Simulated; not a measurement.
# Generalised stacking fault on (111) (glide set) of a Ge-Si solid solution (72 atoms): cheaper and dearer calculations compared, part 2 of 2

One fixed geometry of generalised stacking fault on (111) (glide set) of a Ge-Si solid solution (72 atoms) is solved on a ladder of settings. A setting counts as converged where the r.m.s. difference of forces stays under 1 % of the r.m.s. force.

Kohn-Sham DFT, PBE, PAW (set soft_2), plane waves.

The cell: 51 Ge and 21 Si. The host structure and its lattice constant were typed by rule, without a check against the phase diagram.

So far. Step 9 (Another try, on a changed input): The fault in the input: a negative U (hamiltonian.hubbard.sites = [{"species": "Si", "l": "p", "u_eff": -5.0}]). The fix is to take out hamiltonian.hubbard.sites. Step 10 (Another setting: crystal.symmetry.detect = false): Forces differ from the reference by 0.001 meV/Å r.m.s., 2.0e-4 % of their size.

**12. What the reference run shows (continued)**

Electrostatic potential energy in the ca plane at fractional y = 0.000, with atoms of Si and Ge within 0.2 Å of it. With pseudopotentials it is smooth inside the atoms' cores, unlike the true potential.

Ten even steps from '0' (-41 eV) to '9' (11 eV), each cell a mean:
```
00058631136999999999999996300268520137999999
43478853357999999999999997422368621147999999
88899987789999999999999998755689854468999999
99999999999999999888899988888899987889999999
99999999999999998644589864578999999999999999
79999999999999997311368620038999999999999997
48999999999999997310258600017999999999999986
38999999999999998522478720038999999999999986
68999999999999998765789865578999999999999997
89999999877899987788999998899999999999999998
99999998622479864468999999999999999766899876
99999997300168731137999999999999997411488643
99999997300058630036999999999999996100178520
99999998621378742247999999999999997200278520
99999998877799976678999999999999998633688743
66789987788999999999999999988999998888899987
10268853358999999999999998755689876689999999
00048631136999999999999997422378632358999999
```
Columns run along c (16.0 Å, from fractional 0.00 to 0.82 of the cell; values clipped at the 3rd and 97th percentile), rows up along a (6.8 Å). Atoms in or near the plane, at fractional coordinates: Si at (0.02, 0.00), Ge at (0.14, 0.99), Si at (0.19, 0.32), Ge at (0.31, 0.31), Ge at (0.35, 0.64), Si at (0.47, 0.63), Ge at (0.52, 0.96), Ge at (0.64, 0.94), Si at (0.68, 0.27), Ge at (0.80, 0.27).

Forces differ by site in this geometry: Si atoms with 3 neighbours bear 1.6 eV/Å on average, against 0.49 eV/Å for those with 4. Mean Löwdin charges: Ge +0.01, Si +0.07 e. Charges this small depend on the projection, at times even in sign. Within 0.4 eV of the Fermi level the largest share is Ge s (39 % of the projected weight).

**13. Local order**

These statistics describe the geometry on which the runs were made.

Density 4.48 g/cm³, 22.08 Å³ an atom.

g(r), total and by pair (bins of 0.1 Å):

```tsv
r (Å)	total	Ge-Ge	Ge-Si	Si-Si
2.15	0.00	0.00	0.00	0.00
2.25	0.94	0.19	1.37	3.33
2.35	0.96	1.21	0.86	0.00
2.45	9.70	10.70	8.63	8.78
2.55	0.00	0.00	0.00	0.00
2.65	0.00	0.00	0.00	0.00
2.75	0.00	0.00	0.00	0.00
2.85	0.00	0.00	0.00	0.00
2.95	0.00	0.00	0.00	0.00
3.05	0.32	0.11	0.39	1.25
3.15	0.00	0.00	0.00	0.00
3.25	0.00	0.00	0.00	0.00
3.35	0.00	0.00	0.00	0.00
3.45	0.00	0.00	0.00	0.00
3.55	0.00	0.00	0.00	0.00
3.65	0.00	0.00	0.00	0.00
3.75	0.00	0.00	0.00	0.00
3.85	0.00	0.00	0.00	0.00
3.95	12.80	13.00	12.80	12.10
4.05	0.27	0.24	0.22	0.71
4.15	0.17	0.06	0.21	0.67
4.25	0.00	0.00	0.00	0.00
4.35	0.00	0.00	0.00	0.00
4.45	0.29	0.24	0.24	0.87
4.55	0.30	0.23	0.40	0.27
4.65	8.57	9.07	8.25	7.23
4.75	0.00	0.00	0.00	0.00
4.85	0.00	0.00	0.00	0.00
4.95	0.69	0.43	0.86	1.39
5.05	0.02	0.00	0.00	0.23
5.15	0.00	0.00	0.00	0.00
5.25	0.21	0.17	0.17	0.63
5.35	0.00	0.00	0.00	0.00
5.45	0.00	0.00	0.00	0.00
5.55	2.07	2.29	1.86	1.85
5.65	0.79	0.74	0.90	0.54
5.75	0.13	0.03	0.18	0.53
5.85	0.00	0.00	0.00	0.00
5.95	0.33	0.16	0.53	0.32
6.05	3.54	3.67	3.43	3.28
6.15	1.55	1.74	1.32	1.53
6.25	0.05	0.08	0.03	0.00
6.35	0.00	0.00	0.00	0.00
6.45	0.02	0.02	0.00	0.14
```

Bonds by pair of elements; cutoffs follow the first minimum of g(r), held within bounds set by covalent radii, and pairs that aren't listed don't count as bonded:

```tsv
pair A-B	cutoff (Å)	bonds	mean length (Å)	spread (Å)	shortest (Å)	B about A	A about B
Ge-Ge	2.77	73	2.42	0.022	2.28	2.86	2.86
Ge-Si	2.77	53	2.40	0.046	2.27	1.04	2.52
Si-Si	2.77	12	2.39	0.061	2.28	1.14	1.14
```

How many atoms have how many bonded neighbours:

```tsv
element	mean	3	4
Ge	3.90	5	46
Si	3.67	7	14
```

Rings of the network by King's shortest-path rule, up to 12 atoms, one path for each pair of neighbours; H, halogens, alkali and alkaline-earth atoms are left out, and the last column divides by all other atoms, bonded or not:

```tsv
ring size (atoms)	rings	per network atom
6	114	1.58
8	11	0.153
```

By these cutoffs 90 % of Ge atoms have 4 and 67 % of Si atoms have 4 bonded neighbours. Rings of 6 atoms are the most common (91 % of those counted); sizes run from 6 to 8.

Local excerpt of 8 atoms (numbers count through the whole input) about Ge54, which has 3 bonded neighbours where the commonest count for Ge is 4; x, y, z are measured from there.

```tsv
atom	x	y	z	distance (Å)	bonds	Löwdin charge (e)	Fx	Fy	Fz (eV/Å)
Ge54	0.00	0.00	0.00	0.00	3	0.00	1.80	0.61	-0.18
Ge1	-0.57	-1.97	1.01	2.28	3	0.00	-1.57	-0.91	0.07
Si11	-0.56	1.98	1.00	2.29	3	0.05	-1.59	0.45	0.34
Ge53	0.01	0.00	-2.42	2.42	4	0.01	0.22	-0.39	-0.14
Si15	2.86	0.02	1.01	3.03	3	0.06	-1.46	0.24	0.00
Ge56	-3.40	-1.98	-0.01	3.94	3	-0.02	1.35	0.17	0.41
Si70	-3.40	1.99	0.01	3.94	3	0.05	1.59	-0.66	-0.42
Si68	0.01	3.94	-0.01	3.94	3	0.06	1.44	-0.32	0.09
```

The column of bonds counts only the pairs Ge-Ge within 2.77 Å, Ge-Si within 2.77 Å, Si-Si within 2.77 Å; other neighbours, such as metal atoms beside each other in a compound, aren't counted, and periodic images can show an atom twice.

**14. Summary of results**

```
free energy per atom                             : -3227.5591 eV/atom
density                                          : 4.485 g/cm³
pressure                                         : 3.276 GPa
r.m.s. force component                           : 0.4746 eV/Å
gap (highest filled to lowest empty level) : 0.1846 eV
wall time of the 9 DFT runs                      : 2.4 min
```

In words: No finished run tests a higher cutoff or a denser k-mesh on its own, so convergence there is open. Of the numerical variants, crystal.symmetry.detect = false (2.0e-4 %) and support functions low (0.049 %) stay within 1 % of the reference; cutoff 250 eV (4.3 %) and Γ point alone (39 %) lie over 1 %. Among the changes of functional, dispersion, potentials or spin set against this reference, dispersion D3(BJ)+ATM moves the forces most, by 64 meV/Å r.m.s. (13 %). At 72 atoms the run with support functions low takes roughly 2.5 times the time of plane waves (whose run also made extra analyses, so the like-for-like ratio is larger), in 11 SCF cycles against 13. Differences between support functions and plane waves include what basis error the plane-wave run still has.

The highest filled and lowest empty levels differ by 0.185 eV on the run's k-points; the mesh holds the band edges only if they fold onto it, so the gap at this level can be narrower or closed, while semilocal functionals tend to narrow gaps against experiment. Forces differ by site in this geometry: Si atoms with 3 neighbours bear 1.6 eV/Å on average, against 0.49 eV/Å for those with 4. Counting bonds as in the table, 90 % of Ge atoms have 4 and 67 % of Si atoms have 4 bonded neighbours.

**Limits.** The geometry was built by rule, was displaced at random and isn't relaxed at this level: its force components are 0.47 eV/Å r.m.s. The stress is far from hydrostatic: its diagonal is 0.7, 7.0, 2.2 GPa, compression counted positive. The pressure of 3.3 GPa belongs to a cell and atoms that aren't relaxed at this level.

Measured cost of this study's runs, whether or not they are used above (Si7Ge17, 72 atoms), all on 8 threads of AMD EPYC 9R45 (Zen 5), shared host:

| run | level | k-mesh | cutoff | runs | wall time |
| --- | --- | --- | --- | --- | --- |
| SCF and DOS | PBE | 2×1×1 | 420 eV | 2 | 14 to 15 s each |
| SCF and DOS | revPBE | 2×1×1 | 420 eV | 1 | 14 s |
| SCF and DOS (altered settings) | PBE | 2×1×1 | 250 eV | 1 | 6.5 s |
| SCF | PBE, low-accuracy support functions | 2×1×1 | 420 eV | 1 | 38 s |
| SCF and DOS (altered settings) | PBE | 1×1×1 | 420 eV | 1 | 6.1 s |
| SCF and DOS | r2SCAN | 2×1×1 | 500 eV | 1 | 23 s |
| SCF and DOS | PBE+D3(BJ) | 2×1×1 | 420 eV | 1 | 14 s |
| SCF (altered settings) | PBE+U | 2×1×1 | 420 eV | 1 | 11 s |

[Logs are printed without paths, hosts, clocks, repeated set-up lines and the standing remarks that a program may print on its own settings, such as how far it seeks lower states.]

[Hosts, paths, dates, database ids (printed as entryN), source tags and the programs' standing remarks are cut or masked in the printed files.]
